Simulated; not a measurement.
# Hf2CS2 MXene monolayer in a perpendicular field

Aim: how the Hf2CS2 MXene monolayer screens a field along its normal, and what the field does to its bands. A positive field points along +c.

Main program and level: unnamed code; plane-wave DFT, PBE-D3(BJ), built-in PAW.

Report form: the programs' logs are mostly left out.

### 1. The structure

The cell holds 5 atoms: 2 S, 2 Hf and 1 C. Its edges and angles: a = 3.289 Å, b = 3.289 Å, c = 43.420 Å, α = 90.0°, β = 90.0°, γ = 120.0°. Vacuum lies along c.

### 2. Relaxation

The starting cell is a guess, so the in-plane lattice and the atoms are relaxed first, with the slab cut off from its images along the normal.

The input, input.yaml:

```yaml
crystal:
  lattice:
    - [3.289, 0.0, 0.0]
    - [-1.6445, 2.848357553, 0.0]
    - [0.0, 0.0, 43.4202985289]
  atoms:
    - { symbol: S, position: [0.3333333333, 0.6666666667, 0.428371076] }
    - { symbol: Hf, position: [0.6666666667, 0.3333333333, 0.4701118643] }
    - { symbol: C, position: [0.0, 0.0, 0.5] }
    - { symbol: Hf, position: [0.3333333333, 0.6666666667, 0.5298881357] }
    - { symbol: S, position: [0.6666666667, 0.3333333333, 0.571628924] }
  periodic: [true, true, false]
kpoints:
  mp_grid: { grid: [12, 12, 1] }
hamiltonian:
  xc: pbe
  dispersion: d3bj
scf:
  occupations: { method: fermi_dirac, width: 0.05 }
  convergence: { dr2_threshold: 1.0e-09 }
relax:
  f_tol: 0.004
  max_steps: 90
  cell: {}
output:
  write_potential: true
  write_density: true
  volumetric_format: npy
```

Command:

```console
$ dft run input.yaml --threads 2 --pin off --max-ram 3072MiB --backend cpu --events-out ev --progress --plain --runs-dir out
```

Elapsed: 1.9 min, on 2 threads of Arm Neoverse V2, shared host; peak memory 0.8 GiB; 3.7 min of CPU time.

Step by step:

```tsv
step	energy less that of the first step (eV)	largest force component (eV/Å)	volume (Å³)
1	0.0000	1.9453	406.77
2	-0.4579	0.9512	416.74
3	-0.2708	1.9610	455.30
4	-0.5734	0.1151	436.45
5	-0.5739	0.0227	437.04
6	-0.5739	0.0002	437.02
7*	-0.5785	0.0011	437.02
8	-0.5785	0.0001	437.19
9*	-0.5785	0.0001	437.19
```

Relaxation steps marked * repeat the geometry before them on a plane-wave basis chosen anew for their cell, so energy and pressure can jump there. Relaxation step 3 was tried and not accepted.

Forces are held to the 12 operations that the run works with; a distortion that breaks them can't arise in this run.

```tsv
cell as run	before	after	change
a (Å)	3.289	3.410	+3.7 %
b (Å)	3.289	3.410	+3.7 %
```

The atoms that moved most (Å, along periodic axes as changes of fractional coordinates times the final cell, across vacuum about the mean position):

```tsv
atom	dx	dy	dz	length
S5	0.000	0.000	-0.233	0.233
S1	0.000	0.000	0.233	0.233
Hf4	0.000	0.000	0.020	0.020
Hf2	0.000	0.000	-0.020	0.020
```

Final coordinates:

```cif
data_structure
_symmetry_space_group_name_H-M 'P 1'
_symmetry_Int_Tables_number 1
_cell_length_a 3.4098
_cell_length_b 3.4098
_cell_length_c 43.4203
_cell_angle_alpha 90.000
_cell_angle_beta 90.000
_cell_angle_gamma 120.000
_cell_volume 437.19
loop_
_atom_site_label
_atom_site_type_symbol
_atom_site_fract_x
_atom_site_fract_y
_atom_site_fract_z
_atom_site_occupancy
S1 S 0.33333 0.66667 0.43373 1
Hf2 Hf 0.66667 0.33333 0.46966 1
C3 C 0.00000 0.00000 0.50000 1
Hf4 Hf 0.33333 0.66667 0.53034 1
S5 S 0.66667 0.33333 0.56627 1
```

This step gave:

| Property | Result |
| --- | --- |
| energy at zero smearing | -33505.2672 eV |

The lattice constant a goes from 3.289 to 3.410 Å.

### 3. Single point, field 0

A sawtooth potential applies the field, turning back in the middle of the vacuum. With the dipole correction the typed value is the field outside the slab. The induced dipole is small, so the SCF threshold is tight.

The cell differs from the one that the last finished run ended in (c 43.420 → 23.755 Å).

The input, input.yaml:

```yaml
crystal:
  lattice:
    - [3.4097657459, 0.0, 0.0]
    - [-1.7048828729, 2.9529437569, 0.0]
    - [0.0, 0.0, 23.7552392268]
  atoms:
    - { symbol: S, position: [0.3333333333, 0.6666666667, 0.3788637914] }
    - { symbol: Hf, position: [0.6666666667, 0.3333333333, 0.4445372601] }
    - { symbol: C, position: [0.0, 0.0, 0.5] }
    - { symbol: Hf, position: [0.3333333333, 0.6666666667, 0.5554627399] }
    - { symbol: S, position: [0.6666666667, 0.3333333333, 0.6211362086] }
kpoints:
  mp_grid: { grid: [18, 18, 1] }
  band_path:
    path: [[0, 0, 0], [0.5, 0, 0], [0.33333333, 0.33333333, 0], [0, 0, 0]]
    npoints: 16
hamiltonian:
  xc: pbe
  dispersion: d3bj
scf:
  occupations: { method: fermi_dirac, width: 0.02585 }
  convergence: { dr2_threshold: 1.0e-10 }
efield:
  axis: 3
  dipole_correction: true
  ramp_position: 0.97
  ramp_width: 0.06
  amplitude: 0
output:
  dos: { projected: true, e_range: [-6, 5] }
  write_potential: true
  write_density: true
  volumetric_format: npy
  elf: true
```

Elapsed: 36 s, on 2 threads; peak memory 0.68 GiB.

Numbers from this step:

```yaml
energy_at_zero_smearing: -33505.2651 eV
work_function_upper_face: 6.128 eV
dipole_along_the_normal: -9.55e-7 e·Å
```

Running mean over a fixed 2.5 Å (it still follows the layers) of the planar mean; the ramp of the sawtooth is left out. Table of electron's electrostatic potential energy less the Fermi level by z:

```tsv
z (Å)	electron's electrostatic potential energy less the Fermi level (eV)
3.0	6.13
3.5	6.13
4.0	6.13
4.5	6.13
5.0	6.13
5.5	6.12
6.0	6.11
6.5	6.02
7.0	5.60
7.5	4.01
8.0	1.66
8.5	-0.699
9.0	-3.44
9.5	-6.49
10.0	-7.95
10.5	-8.09
11.0	-8.29
11.5	-8.12
12.0	-8.05
12.5	-8.24
13.0	-8.20
13.5	-8.04
14.0	-7.52
14.5	-5.06
15.0	-1.98
15.5	0.431
16.0	2.85
16.5	4.95
17.0	5.88
17.5	6.08
18.0	6.12
18.5	6.13
19.0	6.13
19.5	6.13
20.0	6.13
20.5	6.13
```

The density of states has structure finer than the step of the table below, so its rows give means over 0.25 eV, whole bins alone (the curve runs from -6 to 1.99 eV). Peaks (eV: height): -4.070: 7.89, -3.770: 7.73, -3.440: 8.78, -2.720: 9.26, -2.660: 10.5, -2.470: 10.0, -1.840: 8.70.

Table of density of states by energy, zero at the Fermi level; means over each step:

```tsv
energy (eV)	density of states (states/eV a cell)
-5.75	0
-5.50	0.495
-5.25	0.923
-5.00	1.28
-4.75	1.56
-4.50	2.00
-4.25	2.93
-4.00	3.30
-3.75	3.34
-3.50	4.57
-3.25	3.83
-3.00	2.56
-2.75	5.83
-2.50	7.82
-2.25	5.18
-2.00	4.46
-1.75	4.83
-1.50	4.41
-1.25	4.17
-1.00	2.95
-0.75	2.18
-0.50	1.61
-0.25	0.670
0.00	0.892
0.25	0.914
0.50	0.832
0.75	0.901
1.00	0.998
1.25	1.15
1.50	1.57
1.75	1.10
```

Projected DOS per atom over height of the atomic layer and energy from the Fermi level. Layers: S Hf C Hf S from below.

Values in states/eV, 22 rows by 5 columns, each cell a mean:
```
0.11 0.42 0.10 0.42 0.11
0.14 0.49 0.11 0.49 0.14
0.12 0.34 0.09 0.34 0.12
0.12 0.28 0.08 0.28 0.12
0.15 0.23 0.10 0.23 0.15
0.18 0.20 0.11 0.20 0.18
0.34 0.10 0.23 0.10 0.34
0.60 0.18 0.46 0.18 0.60
1.08 0.30 0.72 0.30 1.08
1.43 0.48 0.51 0.48 1.43
1.42 0.63 0.63 0.63 1.42
1.23 0.72 0.93 0.72 1.23
1.69 1.48 2.10 1.48 1.69
0.67 0.54 0.73 0.54 0.67
1.26 0.55 0.62 0.55 1.26
0.79 0.52 0.63 0.52 0.79
0.89 0.55 0.49 0.55 0.89
0.42 0.43 0.53 0.43 0.42
0.24 0.36 0.45 0.36 0.24
0.17 0.26 0.29 0.26 0.17
0.08 0.13 0.13 0.13 0.08
0.00 0.00 0.00 0.00 0.00
```
Columns: height of the atomic layer (Å) from 9 to 14.8 (not evenly spaced); rows upwards: energy from the Fermi level (eV) from -5.96 to 1.96.

Electronic bands along the path, in eV, zero at the Fermi level:

```tsv
point	band 31	band 32	band 33	band 34	band 35	band 36	band 37	band 38
Γ	-1.24	-0.63	0.48	0.48	1.62	1.62	1.87	3.45
halfway	-1.85	-1.44	-0.79	-0.65	0.47	3.03	3.16	3.20
M	-2.63	-1.61	-1.19	-0.63	-0.25	2.77	4.73	5.00
halfway	-2.60	-2.17	-2.06	-1.43	1.12	3.61	3.98	4.21
K	-2.46	-2.19	-2.13	-2.13	2.92	2.92	2.97	4.71
halfway	-1.88	-1.76	-1.47	-1.01	1.64	1.76	3.75	4.17
Γ	-1.24	-0.63	0.48	0.48	1.62	1.62	1.87	3.45
```

Valence density in the ca plane at fractional y = 0.333, with atoms of Hf and S within 0.2 Å of it. It is the smooth field of the valence electrons, not physical close to the nuclei.

Ten steps, logarithmic in the rise over the least value, from '0' (0 e/Å³) to '9' (31 e/Å³), each cell a mean:
```
00000000000000000000111343211111112222100000
00000000000000000000013687410000123333100000
00000000000000000000015899620000123213210000
00000000000000000000014798520000123223200000
00000000000000000000112565311000112332100000
00000000000000000001111122111111111211000000
00000000000000000011111111111112111100000000
00000000000000000011211101111122210000000000
00000000000000000001111111111111111110000000
```
Columns run along c (16.0 Å, from fractional 0.07 to 0.75 of the cell), rows up along a (3.4 Å). Atoms in or near the plane, at fractional coordinates: Hf at (0.44, 0.67), S at (0.62, 0.67).

Electrostatic potential energy in the ca plane at fractional y = 0.333, with atoms of Hf and S within 0.2 Å of it. With pseudopotentials it is smooth inside the atoms' cores, unlike the true potential.

Values in eV, 5 rows by 16 columns, each cell a mean:
```
  7   7   7   7   7   7   6   1 -21 -19   1   0 -10 -15   5   7
  7   7   7   7   7   7   6   0 -32 -30  -1   2 -22 -28   4   7
  7   7   7   7   7   7   6   1 -22 -20   1   0 -12 -16   5   7
  7   7   7   7   7   7   5   0  -1  -1   0  -8  -1   4   7   7
  7   7   7   7   7   7   5   0  -1   0  -1  -9  -1   4   7   7
```
Columns run along c (16.0 Å, from fractional 0.07 to 0.75 of the cell; values clipped at the 3rd and 97th percentile), rows up along a (3.4 Å). Atoms in or near the plane, at fractional coordinates: Hf at (0.44, 0.67), S at (0.62, 0.67).

ELF in the ca plane at fractional y = 0.333, with atoms of Hf and S within 0.2 Å of it. It is the smooth field of the valence electrons, not physical close to the nuclei.

Values, 5 rows by 16 columns, each cell a mean:
```
0.00 0.00 0.00 0.00 0.07 0.34 0.30 0.58 0.27 0.22 0.42 0.77 0.82 0.35 0.02 0.00
0.00 0.00 0.00 0.00 0.01 0.07 0.34 0.82 0.32 0.19 0.61 0.30 0.85 0.53 0.05 0.00
0.00 0.00 0.00 0.00 0.07 0.32 0.30 0.61 0.27 0.21 0.44 0.76 0.83 0.37 0.03 0.00
0.00 0.00 0.00 0.02 0.32 0.73 0.60 0.19 0.56 0.27 0.16 0.43 0.29 0.05 0.00 0.00
0.00 0.00 0.00 0.02 0.34 0.74 0.62 0.19 0.58 0.28 0.15 0.39 0.25 0.04 0.00 0.00
```
Columns run along c (16.0 Å, from fractional 0.14 to 0.81 of the cell), rows up along a (3.4 Å). Atoms in or near the plane, at fractional coordinates: Hf at (0.44, 0.67), S at (0.62, 0.67).

The work function of the upper face is 6.13 eV.

### 4. Atoms held, field 0.1 V/Å

input.yaml: that of step 3 with these lines changed.

```diff
@@ -27,5 +27,4 @@
   ramp_width: 0.06
-  amplitude: 0
+  amplitude: 0.1
 output:
-  dos: { projected: true, e_range: [-6, 5] }
   write_potential: true
@@ -33,2 +32 @@
   volumetric_format: npy
-  elf: true
```

It took 39 s on 2 threads; peak memory 0.66 GiB.

The dipole is 0.0421 e·Å.

### 5. Atoms held, field -0.1 V/Å

input.yaml: that of step 4 with these lines changed.

```diff
@@ -27,3 +27,3 @@
   ramp_width: 0.06
-  amplitude: 0.1
+  amplitude: -0.1
 output:
```

Elapsed: 39 s, on 2 threads; peak memory 0.66 GiB.

The dipole is -0.0421 e·Å.

### 6. Response, atoms held

This step: plane-wave DFT, PBE-D3(BJ), built-in PAW; response to a field along the normal, atoms held.

The dipoles give the slope, and the difference of two potentials shows where the field is screened.

This step gave:

| Item | Value |
| --- | --- |
| equivalent conductor thickness p/(ε₀AE) | 7.567 Å |
| distance between the outer atoms | 5.755 Å |

Dipole of the cell against applied field:

```tsv
applied field (V/Å)	dipole of the cell (e·Å)
-0.1000	-0.0421
0.0000	-9.5e-7
0.1000	0.0421
```

Local field over the applied field, running mean. From the potentials at -0.1 and 0.1 V/Å; running mean over 2.5 Å. Local field over applied field against z:

```tsv
z (Å)	local field over applied field
4.01	1.000
4.45	0.999
4.90	0.998
5.34	0.995
5.64	0.990
6.09	0.973
6.53	0.932
6.98	0.846
7.42	0.712
7.87	0.554
8.31	0.392
8.76	0.240
9.06	0.158
9.50	0.0798
9.95	0.0492
10.39	0.0383
10.84	0.0372
11.28	0.0407
11.73	0.0416
12.03	0.0416
12.47	0.0407
12.92	0.0372
13.36	0.0383
13.81	0.0492
14.25	0.0798
14.70	0.158
15.00	0.240
15.44	0.392
15.89	0.554
16.33	0.712
16.78	0.846
17.22	0.932
17.67	0.973
18.11	0.990
18.41	0.995
18.86	0.998
19.30	0.999
19.75	1.000
```

Electrons, planar mean, per unit field. Table of induced electron density by z:

z (Å), induced electron density (e/Å³ per V/Å) and a bar from the least value:
```
      4.5    0.00000 ###############
      5.0    0.00001 ###############
      5.5    0.00003 ###############
      6.0    0.00010 ###############
      6.5    0.00030 ################
      7.0    0.00086 ##################
      7.5    0.00216 ########################
      8.0    0.00377 ##############################
      8.5    0.00266 ##########################
      9.0    0.00065 #################
      9.5    0.00058 #################
     10.0   -0.00060 ############
     10.5   -0.00015 ##############
     11.0    0.00035 ################
     11.5    0.00007 ###############
     12.0    0.00006 ###############
     12.5   -0.00034 #############
     13.0   -0.00014 ##############
     13.5    0.00055 #################
     14.0    0.00007 ###############
     14.5   -0.00074 ############
     15.0   -0.00119 ##########
     15.5   -0.00369 
     16.0   -0.00308 ##
     16.5   -0.00141 #########
     17.0   -0.00052 #############
     17.5   -0.00017 ##############
     18.0   -0.00005 ###############
     18.5   -0.00002 ###############
     19.0    0.00000 ###############
     19.5    0.00000 ###############
```

By hand: between -0.1 and 0.1 V/Å the dipole changes by 0.08422 e·Å, a slope of 0.4211 e·Å²/V. A perfect conductor of thickness t has p = ε₀AEt, so t = 180.95 × 0.4211 / 10.069 = 7.57 Å (e/ε₀ = 180.95 V·Å, A in Å²).

The induced dipole is that of a conductor 7.57 Å thick.

### 7. Results

```json
{
 "gap without field": "none",
 "work function, upper face": "6.13 eV",
 "equivalent conductor thickness, atoms held": "7.57 Å"
}
```

The induced dipole equals that of a perfect conductor 7.57 Å thick, while the outer atoms lie 5.76 Å apart. There is no gap over 0.03 eV, with or without the field. The main runs have no spin polarisation; a magnetic state could lie lower and would change these results. Spin-orbit coupling is left out, which matters for the bands of elements this heavy. The MXene's terminations sit over the metal atoms of its far layer; the site over carbon or nitrogen, which some compounds prefer, was not run.

[Logs are printed without paths, hosts, clocks, repeated set-up lines and the standing remarks that a program may print on its own settings, such as how far it seeks lower states.]

[Hosts, paths, dates, database ids (printed as entryN), source tags and the programs' standing remarks are cut or masked in the printed files.]

[Maps of the electrostatic potential energy from the program leave out the sawtooth potential of an applied field or a dipole correction, so their vacuum need not be flat; planar profiles and work functions include it.]

[The density of states shown here was stored with 400 of the rows of the run's finer table, so its peaks can read low, often by over a quarter, or be missed, and its means over a window can be off by a tenth or more.]
